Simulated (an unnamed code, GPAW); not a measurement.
# 1T-BiTeBr under honeycomb SbBi, AA': converging a work function

How do cutoff, mesh, smearing and the dipole layer change the work function of 1T-BiTeBr under honeycomb SbBi, AA'?

Calculated with GPAW 26.7.0 and the unnamed code; unnamed-code plane waves; layer without images along its normal, relaxation of atoms and in-plane cell, with D3(BJ) dispersion, in the first sound run; inputs show where later runs differ.

### Step 1. The starting structure

The cell holds 5 atoms: 1 Br, 2 Bi, 1 Te and 1 Sb. Its edges and angles: a = 4.268 Å, b = 4.268 Å, c = 23.951 Å, α = 90.0°, β = 90.0°, γ = 120.0°. Regions: layer 1: 1T-BiTeBr, 3 atoms (1 Br, 1 Bi and 1 Te); layer 2: honeycomb SbBi, 2 atoms (1 Bi and 1 Sb). Vacuum lies along c.

### Step 2. Relaxing the atoms

The atoms are relaxed first, since the surface dipole, and with it the work function, follows the positions of the outer layers.

The input, input.yaml:

```yaml
crystal:
  lattice:
    - [4.26825, 0.0, 0.0]
    - [-2.134125, 3.6964129297, 0.0]
    - [0.0, 0.0, 23.9508230998]
  atoms:
    - { symbol: Br, position: [0.6666666667, 0.3333333333, 0.3340177482] }
    - { symbol: Bi, position: [0.0, 0.0, 0.3951482462] }
    - { symbol: Te, position: [0.3333333333, 0.6666666667, 0.4639015141] }
    - { symbol: Bi, position: [0.6666666667, 0.3333333333, 0.5954210025] }
    - { symbol: Sb, position: [0.0, 0.0, 0.6659822518] }
  periodic: [true, true, false]
kpoints:
  mp_grid: { grid: [9, 9, 1] }
hamiltonian:
  xc: pbe
  dispersion: d3bj
scf:
  occupations: { method: fermi_dirac, width: 0.05 }
relax:
  f_tol: 0.01
  max_steps: 90
  cell: {}
```

Started as:

```bash
> dft run input.yaml --threads 4 --pin off --max-ram 8192MiB --backend cpu --events-out ev --progress --plain --runs-dir out
```

Numbers of over 12 decimals in the logs are rounded to 6 here.

Log:

```text
Warning: crystal.periodic: the lattice vector that does not repeat stood 0.000° off the slab's normal, 23.951 Å along it as the deck builds it. The run solves the slab on a vector along the normal, 39.702 Å long, with every atom where it was (on the deck's vector they left 16.00 Å outside them, and the widest stretch free of ions among them is 3.15 Å). A fractional position that the run reports is one of the run's ce [...]
crystal.periodic: the lattice vector that does not repeat stood 0.000° off the slab's normal, 23.951 Å along it as the deck builds it. The run solves the slab on a vector along the normal, 39.702 Å long, with every atom where it was (on the deck's vector they left 16.00 Å outside them, and the widest stretch free of ions among them is 3.15 Å). A fractional position that the run reports is one of the run's cell, which [...]
Engine: dft, x86_64-unknown-linux-gnu
Pseudopotentials: kind: paw
Pseudopotential: Br, paw, valence charge 7, recommended cutoff 420 eV (normal), Br.paw
Pseudopotential: Bi, paw, valence charge 15, recommended cutoff 420 eV (normal), Bi.paw
Pseudopotential: Te, paw, valence charge 16, recommended cutoff 420 eV (normal), Te.paw
Pseudopotential: Sb, paw, valence charge 15, recommended cutoff 420 eV (normal), Sb.paw
Functional definition: PBE
  parameter kappa = 0.804
  parameter beta = 0.066725
  exchange = pbe_x(kappa = kappa, mu = beta*pi^2/3)
  correlation = pbe_c(beta = beta)
Crystal: 5 atoms, lattice volume = 626.381 Å³
Basis set: ecut = 420 eV, 12163 PW (Γ), exchange–correlation on 60×60×540 points (8 copies of the dense FFT grid, shifted against one another)
Bands: 41, of which v1, the nominal top of the filled ones, is band 34 counted from 1 (33 counted from 0)
Symmetry: 6 space group operations
Space group: P3m1 (ITA 156), of the structure as read, at distance tolerance 8.6e-5 Å
k-points: 12 of 81 (time reversal used)
Non-local potential: Br, projectors of the file, l = 0: 2, l = 1: 2, l = 2: 2
Non-local potential: Bi, projectors of the file, l = 0: 2, l = 1: 2, l = 2: 2, l = 3: 2
Non-local potential: Te, projectors of the file, l = 0: 2, l = 1: 2, l = 2: 2, l = 3: 2
Non-local potential: Sb, projectors of the file, l = 0: 2, l = 1: 2, l = 2: 2, l = 3: 2
PAW form: soft (Blöchl's): semilocal exchange-correlation on the pseudo side does not see the compensation charge
PAW one-centre angular grid: Br, 110 points (default); XC on 64 Gauss nodes
PAW one-centre angular grid: Bi, 590 points (default); XC on 64 Gauss nodes
PAW one-centre angular grid: Te, 590 points (default); XC on 64 Gauss nodes
PAW one-centre angular grid: Sb, 590 points (default); XC on 64 Gauss nodes
Initial density: superposition of atomic densities (neutral atoms: chi_scale 0, normalization atom), corrected by the library's trained network
Initial wavefunctions: pseudopotential atomic-orbital guess
Functional: x = pbe(κ = 0.804, μ = 0.219515), c = pbe(β = 0.066725)
SCF iter   1: F=—  HF=-41043.206670 eV  |F-HF|=—  |Δ(HF+E_count)|=         —  Δρ=1.04e-3  dr2=1.55e-1  ethr=1.77e-3  ⟨swp⟩=18.2  Hψ=3385  notcnv=0
preconditioner: auto → Resta (q_TF=auto, 1.884 Å⁻¹)  ε∞=1.9  [insulator: Δε(μ)=0.347 eV  Ē_g=7.887 eV  σ=0.050 eV  W_gap=0.92  n_scr=88 (ndim 8)  ℏωp=7.6 eV  f_vac=0.708  D(μ)=0.06/eV (n_scr^D=0)  ε∞_Penn≈1.9  vacuum switching on, ρ_ref=4.5e-3 e/Å³]
SCF iter   2: F=—  HF=-41043.261603 eV  |F-HF|=—  |Δ(HF+E_count)|=   5.49e-2  Δρ=2.56e-3  dr2=1.33e0  ethr=2.28e-4  ⟨swp⟩=5.4  Hψ=1076  notcnv=0  defer=13  recentre
preconditioner: auto → LDOS  [metal: Δε(μ)=0.080 eV  Ē_g=7.932 eV  σ=0.050 eV  W_gap=0.37  n_scr=88 (ndim 8)  ℏωp=7.6 eV  f_vac=0.707  D(μ)=0.62/eV (n_scr^D=4)  β→1.0]
SCF iter   3: F=—  HF=-41043.199518 eV  |F-HF|=—  |Δ(HF+E_count)|=   6.21e-2  Δρ=6.46e-4  dr2=9.85e-2  ethr=2.28e-4  ⟨swp⟩=4.8  Hψ=843  notcnv=0  defer=11
SCF iter   4: F=—  HF=-41043.192705 eV  |F-HF|=—  |Δ(HF+E_count)|=   6.81e-3  Δρ=5.27e-4  dr2=1.06e-2  ethr=1.45e-4  ⟨swp⟩=2.5  Hψ=646  notcnv=0  defer=12
SCF iter   5: F=—  HF=-41043.191692 eV  |F-HF|=—  |Δ(HF+E_count)|=   1.01e-3  Δρ=2.32e-4  dr2=6.19e-4  ethr=1.55e-5  ⟨swp⟩=2.9  Hψ=707  notcnv=0  defer=12
SCF iter   6: F=—  HF=-41043.191598 eV  |F-HF|=—  |Δ(HF+E_count)|=   9.47e-5  Δρ=1.36e-4  dr2=1.07e-4  ethr=9.11e-7  ⟨swp⟩=3.2  Hψ=797  notcnv=0  defer=12
SCF iter   7: F=—  HF=-41043.191733 eV  |F-HF|=—  |Δ(HF+E_count)|=   1.35e-4  Δρ=6.40e-5  dr2=1.16e-4  ethr=1.57e-7  ⟨swp⟩=2.9  Hψ=983  notcnv=0  defer=12
SCF iter   8: F=—  HF=-41043.191742 eV  |F-HF|=—  |Δ(HF+E_count)|=   9.09e-6  Δρ=3.16e-5  dr2=1.68e-5  ethr=1.57e-7  ⟨swp⟩=1.8  Hψ=593  notcnv=0  defer=12
SCF iter   9: F=—  HF=-41043.191495 eV  |F-HF|=—  |Δ(HF+E_count)|=   2.47e-4  Δρ=5.50e-6  dr2=4.29e-7  ethr=2.47e-8  ⟨swp⟩=2.6  Hψ=927  notcnv=0  defer=12
SCF iter  10: F=-41043.191495 eV  HF=-41043.191495 eV  |F-HF|=3.49e-9  |Δ(HF+E_count)|=   1.12e-7  Δρ=2.11e-6  dr2=5.29e-8  ethr=1.47e-10  ⟨swp⟩=7.8  Hψ=2262  notcnv=0
SCF 1 converged in 10 iterations: F = -41043.191495 eV  dr2 = 5.29e-8
  greatest PAW one-centre occupation: 0.998 electrons in one spin orbital (limit 2), on the Te atom at site 2 (counted from 0), in its partial waves of l = 2
relax step   1: F+E_penalty+E_count = -41043.19149471 eV  Δ(F+E_penalty+E_count) = +0.000e0 eV  max|allowed force component| = 1.698e0 eV/Å  Δτ_max = 0.0000 Å  P = +3.394 N/m  Ω = 626.381 Å³  fix = [c, alpha, beta]  reactions: c +0.000 N/m  (10 SCF iters, dr2 threshold 1.00e-7 eV, accepted)
Crystal: 5 atoms, lattice volume = 631.738 Å³
Basis set: ecut = 420 eV, 12319 PW (Γ), exchange–correlation on 60×60×540 points (8 copies of the dense FFT grid, shifted against one another)
Initial density: handed on by an earlier stage of this run
Initial wavefunctions: those handed on with the density
iter 1 solved again at ethr=2.38e-4 eV; its pass at ethr=3.10e-3 eV (dr2=1.62e-1 eV) is discarded
SCF iter   1: F=—  HF=-41043.584276 eV  |F-HF|=—  |Δ(HF+E_count)|=         —  Δρ=2.09e-3  dr2=2.01e-1  ethr=2.38e-4  ⟨swp⟩=2.4  Hψ=3180  notcnv=0
eigensolver tolerance schedule calibrated: the retry pair's looser diagonalisation under-reported the residual by θ = 0.20 (0.18/decade); ethr = c·dr2/N_el runs at the constant in force after the calibration composes with the one it found (an armed cap, an earlier calibration), c = 3.2e-2
preconditioner: auto → Resta (q_TF=auto, 1.882 Å⁻¹)  ε∞=2.0  [insulator: Δε(μ)=0.352 eV  Ē_g=7.707 eV  σ=0.050 eV  W_gap=0.91  n_scr=88 (ndim 8)  ℏωp=7.5 eV  f_vac=0.704  D(μ)=0.08/eV (n_scr^D=0)  ε∞_Penn≈2.0  vacuum switching on, ρ_ref=4.3e-3 e/Å³]
[...]
SCF iter   5: F=—  HF=-41043.602870 eV  |F-HF|=—  |Δ(HF+E_count)|=   8.47e-5  Δρ=2.99e-4  dr2=5.62e-4  ethr=7.19e-6  ⟨swp⟩=2.3  Hψ=710  notcnv=0  defer=10
SCF iter   6: F=—  HF=-41043.602949 eV  |F-HF|=—  |Δ(HF+E_count)|=   7.88e-5  Δρ=7.03e-5  dr2=5.61e-5  ethr=8.26e-7  ⟨swp⟩=3.2  Hψ=899  notcnv=0  defer=10
SCF iter   7: F=—  HF=-41043.602722 eV  |F-HF|=—  |Δ(HF+E_count)|=   2.27e-4  Δρ=3.68e-5  dr2=6.52e-6  ethr=8.25e-8  ⟨swp⟩=2.7  Hψ=786  notcnv=0  defer=10
SCF iter   8: F=—  HF=-41043.602725 eV  |F-HF|=—  |Δ(HF+E_count)|=   3.17e-6  Δρ=9.10e-6  dr2=5.95e-7  ethr=9.59e-9  ⟨swp⟩=2.7  Hψ=930  notcnv=0  defer=10
SCF iter   9: F=-41043.602725 eV  HF=-41043.602725 eV  |F-HF|=5.33e-8  |Δ(HF+E_count)|=   3.29e-7  Δρ=2.71e-6  dr2=4.60e-8  ethr=7.35e-10  ⟨swp⟩=7.0  Hψ=2095  notcnv=0
SCF 3 converged in 9 iterations: F = -41043.602725 eV  dr2 = 4.60e-8
relax step   3: F+E_penalty+E_count = -41043.60272527 eV  Δ(F+E_penalty+E_count) = -4.292e-2 eV  max|allowed force component| = 5.039e-2 eV/Å  Δτ_max = 0.1089 Å  P = +0.027 N/m  Ω = 628.665 Å³  energy of the carried Pulay correction = -1.019e-4 eV  fix = [c, alpha, beta]  reactions: c +0.000 N/m  (9 SCF iters, dr2 threshold 5.00e-7 eV, accepted)
[...]
relax step   4: F+E_penalty+E_count = -41043.60519591 eV  Δ(F+E_penalty+E_count) = -2.471e-3 eV  max|allowed force component| = 6.707e-2 eV/Å  Δτ_max = 0.0604 Å  P = +0.130 N/m  Ω = 629.900 Å³  energy of the carried Pulay correction = -1.568e-4 eV  fix = [c, alpha, beta]  reactions: c +0.000 N/m  (9 SCF iters, dr2 threshold 1.59e-7 eV, accepted)
[...]
relax step   5: F+E_penalty+E_count = -41043.60574477 eV  Δ(F+E_penalty+E_count) = -5.489e-4 eV  max|allowed force component| = 1.628e-2 eV/Å  Δτ_max = 0.0119 Å  P = +0.065 N/m  Ω = 630.906 Å³  energy of the carried Pulay correction = -2.015e-4 eV  fix = [c, alpha, beta]  reactions: c +0.000 N/m  (6 SCF iters, dr2 threshold 2.81e-7 eV, accepted)
[...]
relax step   6: F+E_penalty+E_count = -41043.60583908 eV  Δ(F+E_penalty+E_count) = -9.431e-5 eV  max|allowed force component| = 1.665e-2 eV/Å  Δτ_max = 0.0058 Å  P = +0.066 N/m  Ω = 631.528 Å³  energy of the carried Pulay correction = -2.291e-4 eV  fix = [c, alpha, beta]  reactions: c +0.000 N/m  (7 SCF iters, dr2 threshold 1.66e-8 eV, accepted)
[...]
relax step   7: F+E_penalty+E_count = -41043.60583578 eV  Δ(F+E_penalty+E_count) = +3.302e-6 eV  max|allowed force component| = 4.549e-3 eV/Å  Δτ_max = 0.0075 Å  P = -0.039 N/m  Ω = 633.442 Å³  energy of the carried Pulay correction = -3.138e-4 eV  fix = [c, alpha, beta]  reactions: c -0.000 N/m  (7 SCF iters, dr2 threshold 1.73e-8 eV, accepted)
Initial wavefunctions: pseudopotential atomic-orbital guess (no wavefunctions were taken with the density)
iter 1 solved again at ethr=4.99e-6 eV; its pass at ethr=3.10e-3 eV (dr2=3.40e-3 eV) is discarded
SCF iter   1: F=—  HF=-41043.604670 eV  |F-HF|=—  |Δ(HF+E_count)|=         —  Δρ=4.47e-5  dr2=3.57e-7  ethr=4.99e-6  ⟨swp⟩=4.0  Hψ=4795  notcnv=0
eigensolver tolerance schedule: the retry pair's looser diagonalisation over-reported the residual by 9510.43 of it (diagonalisation noise at an unbounded share of the residual, at the tolerance the schedule requests for it); recorded, not acted on — ethr = c·dr2/N_el stays at c = 1.0e-1
preconditioner: auto → Resta (q_TF=auto, 1.881 Å⁻¹)  ε∞=2.0  [insulator: Δε(μ)=0.369 eV  Ē_g=7.660 eV  σ=0.050 eV  W_gap=0.93  n_scr=88 (ndim 8)  ℏωp=7.5 eV  f_vac=0.709  D(μ)=0.06/eV (n_scr^D=0)  ε∞_Penn≈2.0  vacuum switching on, ρ_ref=4.3e-3 e/Å³]
SCF iter   2: F=—  HF=-41043.605507 eV  |F-HF|=—  |Δ(HF+E_count)|=   8.38e-4  Δρ=2.24e-5  dr2=1.39e-7  ethr=5.25e-10  ⟨swp⟩=6.0  Hψ=1956  notcnv=0
SCF iter   3: F=—  HF=-41043.605954 eV  |F-HF|=—  |Δ(HF+E_count)|=   4.47e-4  Δρ=9.54e-6  dr2=6.50e-7  ethr=2.05e-10  ⟨swp⟩=3.3  Hψ=862  notcnv=0  recentre
SCF iter   4: F=—  HF=-41043.606061 eV  |F-HF|=—  |Δ(HF+E_count)|=   1.07e-4  Δρ=5.32e-6  dr2=8.60e-7  ethr=2.05e-10  ⟨swp⟩=3.1  Hψ=698  notcnv=0
SCF iter   5: F=—  HF=-41043.606125 eV  |F-HF|=—  |Δ(HF+E_count)|=   6.39e-5  Δρ=9.54e-7  dr2=3.29e-9  ethr=2.05e-10  ⟨swp⟩=2.5  Hψ=633  notcnv=0
SCF iter   6: F=—  HF=-41043.606130 eV  |F-HF|=—  |Δ(HF+E_count)|=   5.45e-6  Δρ=2.85e-7  dr2=1.39e-9  ethr=4.83e-12  ⟨swp⟩=3.4  Hψ=797  notcnv=0
SCF iter   7: F=—  HF=-41043.606131 eV  |F-HF|=—  |Δ(HF+E_count)|=   5.40e-7  Δρ=1.41e-7  dr2=1.87e-10  ethr=2.04e-12  ⟨swp⟩=2.3  Hψ=639  notcnv=0
SCF iter   8: F=—  HF=-41043.606131 eV  |F-HF|=—  |Δ(HF+E_count)|=   1.40e-7  Δρ=4.16e-8  dr2=1.93e-11  ethr=1.00e-12  ⟨swp⟩=2.8  Hψ=806  notcnv=0
SCF iter   9: F=-41043.606131 eV  HF=-41043.606131 eV  |F-HF|=1.60e-8  |Δ(HF+E_count)|=   6.40e-9  Δρ=1.85e-8  dr2=2.38e-12  ethr=1.00e-12  ⟨swp⟩=9.4  Hψ=2971  notcnv=0
SCF 8 converged in 9 iterations: F = -41043.606131 eV  dr2 = 2.38e-12
relax step   8: F+E_penalty+E_count = -41043.60613091 eV  Δ(F+E_penalty+E_count) = -2.951e-4 eV  max|allowed force component| = 4.540e-3 eV/Å  Δτ_max = 0.0000 Å  P = -0.041 N/m  Ω = 633.442 Å³  fix = [c, alpha, beta]  reactions: c -0.000 N/m  stress off target by 4.07e-2 N/m on what of the cell is left free  SCF on the basis re-selected at this cell (its energy is not comparable with the rows above)  (9 SCF iters)
basis re-selected at this cell: Δ(F+E_penalty+E_count) = -2.951e-4 eV, ΔP = -0.002 N/m vs the last step (what re-selecting the basis moved, of the pressure what is left beyond the Pulay correction that the steps carried, after the strain that the cell walked since its last selection, with what the two solves' SCF thresholds leave and, on support functions, any second-order correction that the steps lacked; it is no m [...]
SCF converged after 9 iterations
Free energy (F): -41043.606131 eV
Harris-Foulkes:  -41043.606131 eV  (|F-HF|=1.60e-8)
Internal energy: -41043.605392 eV  (E = F + TS)
E sigma→0 (E₀):  -41043.605761 eV
Entropy (-TS):   -0.000739 eV (-0.148 meV/atom)
Fermi energy:    -4.788788 eV
--- Per-component energies (eV) ---
  E_band       = -1615.073739
  E_kinetic    = 1123.030683
  E_local      = -184696.855615  (includes V_loc(G=0)·N_el)
  E_nonlocal   = 1243.135771
  E_hartree    = 91382.060108
  E_xc         = -829.086099
  E_vxc        = -591.153083  (∫ρ·V_xc dr)
  E_paw        = -32809.943925  (= ΣΔE_a)
  E_vpaw       = -1457.350710  (= ΣTr[D̂ρ^β])
  E_aug_tail   = -0.001061  (compensation charges beyond the density's cutoff)
  E_ewald      = 83545.643277
  E_disp       = -1.588532  (pairwise vdW)
  E_smearing   = -0.000739  (= −TS)
  E_closure    = -0.000000  (closes the sum)
  Σ components = -41043.606131   (vs F -41043.606131, Δ=0.00e0)
--- Forces (eV/Å), atoms counted from 1 ---
  atom   1  Br     0.00000000    -0.00000000     0.00454016
  atom   2  Bi    -0.00000000     0.00000000     0.00057824
  atom   3  Te    -0.00000000     0.00000000    -0.00237231
  atom   4  Bi    -0.00000000     0.00000000    -0.00151289
  atom   5  Sb     0.00000000    -0.00000000    -0.00123319
  max |Σ_I F_I| component: 1.77e-8 eV/Å
--- 2D stress c σ (N/m, compression-positive) ---
       -0.040687      -0.000000       0.000000
       -0.000000      -0.040687      -0.000000
        0.000000      -0.000000      -0.000000
  P = ½ c Tr σ = -0.0407 N/m
--- Relaxed structure (7 steps of the walk, 7 accepted, 1 SCFs on fresh bases) ---
  F+E_penalty+E_count = -41043.60613091 eV   max|allowed force component| = 4.540e-3 eV/Å   (the final SCF, on the basis selected at the relaxed cell)
  cell:  # Å, volume = 633.4419 Å³
    - [4.292238, 1.775476657534023e-18, 0]
    - [-2.146119, 3.717187, 0]
    - [0, 0, 39.701646]
  atoms:
    - { symbol: Br, position: [0.666667, 0.333333, 0.197331] }
    - { symbol: Bi, position: [-4.810966439972336e-17, 4.440892098597563e-17, 0.243211] }
    - { symbol: Te, position: [0.333333, 0.666667, 0.287819] }
    - { symbol: Bi, position: [0.666667, 0.333333, 0.355464] }
    - { symbol: Sb, position: [-4.8109664399723375e-17, 4.440892098597562e-17, 0.396884] }
```

It took 37 s on 4 threads of AMD EPYC 9R14 (Zen 4), shared host; peak memory 1.2 GiB.

Relaxation path:

```
step  energy less that of the first step (eV)  largest force component (eV/Å)  volume (Å³)
   1                                   0.0000                          1.6975       626.38
   2                                  -0.3683                          0.4334       631.74
   3                                  -0.4112                          0.0504       628.67
   4                                  -0.4137                          0.0671       629.90
   5                                  -0.4143                          0.0163       630.91
   6                                  -0.4143                          0.0167       631.53
   7                                  -0.4143                          0.0045       633.44
  8*                                  -0.4146                          0.0045       633.44
```

Relaxation steps marked * repeat the geometry before them on a plane-wave basis chosen anew for their cell, so energy and pressure can jump there.

The run keeps the 6 symmetry operations that it works with, so distortions that break them were not tested.

```
cell as run  before  after  change
      a (Å)   4.268  4.292  +0.6 %
      b (Å)   4.268  4.292  +0.6 %
```

The atoms that moved most (Å, along periodic axes as changes of fractional coordinates times the final cell, across vacuum about the mean position):

```
atom     dx     dy      dz  length
 Te3  0.000  0.000   0.316   0.316
 Sb5  0.000  0.000  -0.194   0.194
 Bi2  0.000  0.000   0.192   0.192
 Br1  0.000  0.000  -0.166   0.166
 Bi4  0.000  0.000  -0.148   0.148
```

Final coordinates:

```xyz
5
Lattice="4.2922 0.0000 0.0000 -2.1461 3.7172 0.0000 0.0000 0.0000 39.7016" Properties=species:S:1:pos:R:3
Br    2.1461    1.2391    7.8344
Bi    0.0000    0.0000    9.6559
Te    0.0000    2.4781   11.4269
Bi    2.1461    1.2391   14.1125
Sb    0.0000    0.0000   15.7569
```

This step gave:

| Item | Value |
| --- | --- |
| free energy | -41043.6061 eV |
| smearing term TS | 7.39e-4 eV |
| gap by band count | 0.3688 eV |
| symmetry operations | 6 |

The relaxation lowered the energy of the cell by 0.415 eV.

(Continued in part 2 of 3.)

[Logs are printed without paths, hosts, clocks, repeated set-up lines and the standing remarks that a program may print on its own settings, such as how far it seeks lower states.]

[Hosts, paths, dates, database ids (printed as entryN), source tags and the programs' standing remarks are cut or masked in the printed files.]
